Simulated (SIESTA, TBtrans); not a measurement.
# Transport through 5 layers of LiF(001) between Fe (100) leads (relaxed at zero bias, lead layers held), part 3 of 3

Which level of theory is enough for the transmission of 5 layers of LiF(001) between Fe (100) leads (relaxed at zero bias, lead layers held)? The current runs along the third cell vector; the first and last atoms are layers of the leads.

SIESTA 5.4.2 and TBtrans 5.4.2; PBE, numerical atomic orbitals (DZP), PseudoDojo norm-conserving files converted to PSML; other levels are named step by step (the session's first sound run).

So far, conductance (G₀): step 5 (T(E) at 0 V, case PBE, DZP, periodic) 1.7e-4.

### 7. T(E) at 0 V, case basis SZP

This step: PBE, numerical atomic orbitals (SZP), PseudoDojo norm-conserving files converted to PSML; Hamiltonian of the periodic cell between leads' self-energies (TBtrans 5.4.2).

TBT.fdf reads:

```
TS.Voltage 0 eV
TBT.HS DEV.TSHS
%block TBT.k
  18 0 0 0.0
  0 18 0 0.0
  0 0 1 0.0
%endblock TBT.k
%block TBT.Contour.line
  from -1.02 eV to 1.02 eV
  delta 0.04 eV
  method mid-rule
%endblock TBT.Contour.line
TBT.T.Bulk true
TBT.DOS.Gf true
TBT.T.Eig 0
TBT.Elecs.Eta 0.0001 eV
%include DEV.fdf
```

Run with:

```console
$ OMP_NUM_THREADS=1 mpirun -n 4 tbtrans TBT.fdf > szp.tbt0.out
```

Wall time 3.5 min (4 MPI ranks of Arm Neoverse V1, shared host); peak memory 0.27 GiB.

Numbers from this step:

* transmission of spin up: 2.48e-7
* transmission of spin down: 6.34e-7
* open channels, spin up: 2.095
* open channels, spin down: 0.7090
* conductance: 5.80e-6 G₀
* conductance per area: 5.47e9 S/m²

Each spin. Transmission against energy, zero at the Fermi level:

| energy (eV) | up | down |
| --- | --- | --- |
| -1.000 | 1.9e-7 | 5.2e-6 |
| -0.960 | 2.0e-7 | 2.9e-6 |
| -0.880 | 2.4e-7 | 4.0e-6 |
| -0.840 | 5.4e-7 | 3.4e-6 |
| -0.800 | 2.6e-7 | 3.4e-6 |
| -0.720 | 2.8e-7 | 3.5e-6 |
| -0.680 | 3.3e-7 | 3.3e-6 |
| -0.640 | 4.7e-7 | 3.8e-6 |
| -0.600 | 6.5e-7 | 3.2e-6 |
| -0.560 | 5.9e-7 | 3.1e-6 |
| -0.520 | 3.3e-7 | 2.8e-6 |
| -0.440 | 2.7e-7 | 2.2e-6 |
| -0.400 | 2.7e-7 | 1.7e-6 |
| -0.360 | 3.3e-7 | 1.5e-6 |
| -0.280 | 2.6e-7 | 7.8e-7 |
| -0.240 | 2.5e-7 | 5.7e-7 |
| -0.200 | 2.4e-7 | 4.4e-7 |
| -0.120 | 2.4e-7 | 2.1e-7 |
| -0.080 | 2.4e-7 | 1.7e-7 |
| -0.040 | 2.6e-7 | 1.8e-7 |
| 0.000 | 2.5e-7 | 6.3e-7 |
| 0.040 | 2.5e-7 | 7.2e-5 |
| 0.080 | 2.7e-7 | 2.3e-5 |
| 0.120 | 3.1e-7 | 7.0e-6 |
| 0.200 | 3.6e-7 | 1.6e-8 |
| 0.240 | 3.7e-7 | 5.5e-8 |
| 0.280 | 3.8e-7 | 3.1e-8 |
| 0.360 | 4.0e-7 | 4.2e-8 |
| 0.400 | 4.4e-7 | 5.2e-8 |
| 0.440 | 5.0e-7 | 6.8e-8 |
| 0.520 | 7.5e-7 | 9.2e-8 |
| 0.560 | 9.3e-7 | 9.0e-8 |
| 0.640 | 4.4e-7 | 1.5e-7 |
| 0.680 | 5.1e-7 | 2.2e-7 |
| 0.720 | 1.3e-6 | 2.7e-7 |
| 0.800 | 4.8e-7 | 3.4e-7 |
| 0.840 | 4.9e-7 | 5.0e-7 |
| 0.880 | 5.6e-7 | 9.9e-7 |
| 0.960 | 5.5e-7 | 3.1e-6 |
| 1.000 | 5.6e-7 | 8.4e-6 |

The conductance is 5.8e-6 G0, 0.034 times that of the case PBE, DZP, periodic. That is a thermal mean; T at the Fermi level itself gives 4.4e-7 G0, and T(E) is not smooth near it. The layers next to the electrodes carry up to 2.8 times the density of states of their neighbours, as a mean over the energy window, which a clean join to the bulk electrodes would not give, so these densities of states aren't the junction's own. In two junctions of this kind that were run again with their own Hamiltonian in the electrode layers, the excess vanished and the conductance moved by 4 and 5 % (one of them with a smaller broadening too); single k-points can move more. One point of the energy grid, at +0.04 eV, carries about 88 % of the thermally weighted sum, so the grid doesn't resolve T(E) there and the value is uncertain. Per area that is a resistance of 183 Ω µm².

### 8. Levels compared

This step: transmission of one junction over levels of basis, functional and code, with cost (SIESTA post-processed).

The levels are set side by side. They share one geometry, unless a row names other leads, so they differ by the settings that each row names.

Times from shared hosts. Ladder, by row:

| level | program | T at E_F, sum over listed spins | conductance (G0) | r.m.s. of T(E) from the first row | core-minutes, all zero-bias steps |
| --- | --- | --- | --- | --- | --- |
| PBE, DZP, periodic | TBtrans | 1.63e-5 | 1.71e-4 | 0 | 105.1 |
| basis SZP | TBtrans | 8.82e-7 | 5.80e-6 | 4.17e-4 | 45.26 |

1e-10 stands for smaller values and for energies where a level's lead has no channel. Transmission against energy, zero at the Fermi level:

| energy (eV) | PBE, DZP, periodic | basis SZP |
| --- | --- | --- |
| -1.000 | 2.1e-5 | 5.4e-6 |
| -0.920 | 1.5e-5 | 4.5e-6 |
| -0.880 | 1.2e-4 | 4.2e-6 |
| -0.800 | 1.0e-5 | 3.6e-6 |
| -0.720 | 2.3e-5 | 3.8e-6 |
| -0.640 | 1.5e-5 | 4.3e-6 |
| -0.600 | 3.5e-5 | 3.9e-6 |
| -0.520 | 1.8e-5 | 3.2e-6 |
| -0.440 | 2.1e-5 | 2.4e-6 |
| -0.360 | 1.4e-5 | 1.8e-6 |
| -0.320 | 1.4e-5 | 1.5e-6 |
| -0.240 | 1.3e-5 | 8.2e-7 |
| -0.160 | 9.1e-6 | 5.1e-7 |
| -0.120 | 7.3e-6 | 4.5e-7 |
| -0.040 | 4.9e-6 | 4.4e-7 |
| 0.000 | 1.6e-5 | 8.8e-7 |
| 0.040 | 0.00304 | 7.2e-5 |
| 0.120 | 9.0e-5 | 7.3e-6 |
| 0.160 | 3.9e-6 | 4.4e-7 |
| 0.240 | 3.4e-6 | 4.2e-7 |
| 0.320 | 3.4e-6 | 4.2e-7 |
| 0.360 | 3.7e-6 | 4.5e-7 |
| 0.440 | 4.3e-6 | 5.7e-7 |
| 0.520 | 6.4e-6 | 8.4e-7 |
| 0.600 | 4.7e-6 | 8.5e-7 |
| 0.640 | 5.0e-6 | 5.8e-7 |
| 0.720 | 6.0e-6 | 1.6e-6 |
| 0.800 | 5.4e-6 | 8.1e-7 |
| 0.880 | 6.4e-6 | 1.6e-6 |
| 0.920 | 7.7e-6 | 2.1e-6 |
| 1.000 | 1.0e-5 | 9.0e-6 |

### 9. Summary of results

```yaml
conductance_pbe_dzp_periodic: 1.7e-4 G₀
conductance_basis_szp: 5.8e-6 G₀
largest_force_component_left_on_a_free_atom_in_the_relaxation_shown_at_its_settings: 0.0993 eV/Å
```

**Reading.** The conductance is 1.7e-4 G0 by PBE, DZP, periodic and spans 5.8e-6 (basis SZP) to 1.7e-4 G0 (PBE, DZP, periodic) over the 2 levels of the ladder counted here; side tests aren't counted. So the choice decides the result. In the case PBE, DZP, periodic the junction passes 0.012 % of what the lead's channels allow, which is tunnelling. A band edge or a sharp feature lies within a few thermal energies of the Fermi level, so the conductance differs from T(E_F), and it and the thermopower move with small shifts of the levels. Its spin polarisation (up − down)/(up + down) at the Fermi level is -85 %, and it runs from -100 to -50 % within 0.08 eV. Among rungs that give a conductance the cost spans 45 to 105 core-minutes on shared hosts, where costs within about 30 % count as alike and the number of cycles enters too; no other level comes within 10 % of the conductance by PBE, DZP, periodic. In the case PBE, DZP, periodic T(E), summed over spins, doesn't run one way near the Fermi level; it lies from 4.9e-6 to 0.0030 within 0.08 eV. The transverse mesh and the energy step were not refined, so the conductance is not shown to be converged. The join to the bulk electrodes is poor in 2 of the transmission runs shown, as the density of states beside them shows, so differences of a few per cent between cases aren't significant. The barrier is strained to the lead's lattice, with one termination and registry; semilocal functionals give it too small a gap. Of the session's 8 records, 1 is not shown: repeated electrode runs and relaxations, cycles of the same form as earlier ones, some side tests of settings, or summaries that rest on unsound runs.

[Logs are printed without paths, hosts, clocks, repeated set-up lines and the standing remarks that a program may print on its own settings, such as how far it seeks lower states.]

[Hosts, paths, dates, database ids (printed as entryN), source tags and the programs' standing remarks are cut or masked in the printed files.]
